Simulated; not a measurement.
Computed results, one entry a study.

```xyz
5
Lattice="3.673 0.000 0.000 -1.836 3.181 0.000 0.000 0.000 23.932" Properties=species:S:1:pos:R:3 subject="Y2NS2 MXene monolayer in a perpendicular field" method="plane-wave DFT, PBE-D3(BJ), built-in PAW (and 1 further level or step)" program="unnamed code" settings_of_one_run="cutoff 420 eV, 18×18×1 k-mesh, smearing width 0.02585 eV, 1 layers, stack Y2NS2 MXene monolayer" cost="4 runs, 3.5 min in all on 2 threads of Intel Xeon Platinum 8375C at 2.90GHz (Ice Lake), shared host (the runs of this entry)" notes="The program’s warnings: xc potential rough in thin density. The first relaxation ran with spin and lost its moment, and the later runs have none; other magnetic states were not tried. Spin-orbit coupling is left out. The MXene’s terminations sit over the metal atoms of its far layer; the site over carbon or nitrogen, which some compounds prefer, was not run." gap_without_field="none" work_function_upper_face="7.21 eV" equivalent_conductor_thickness_atoms_held="7.78 Å"
S     0.000    2.121    9.000
Y     1.836    1.060   10.576
N     0.000    0.000   11.966
Y     0.000    2.121   13.356
S     1.836    1.060   14.932
```

[Logs are printed without paths, hosts, clocks, repeated set-up lines and the standing remarks that a program may print on its own settings, such as how far it seeks lower states.]

[Hosts, paths, dates, database ids (printed as entryN), source tags and the programs' standing remarks are cut or masked in the printed files.]

[Maps of the electrostatic potential energy from the program leave out the sawtooth potential of an applied field or a dipole correction, so their vacuum need not be flat; planar profiles and work functions include it.]
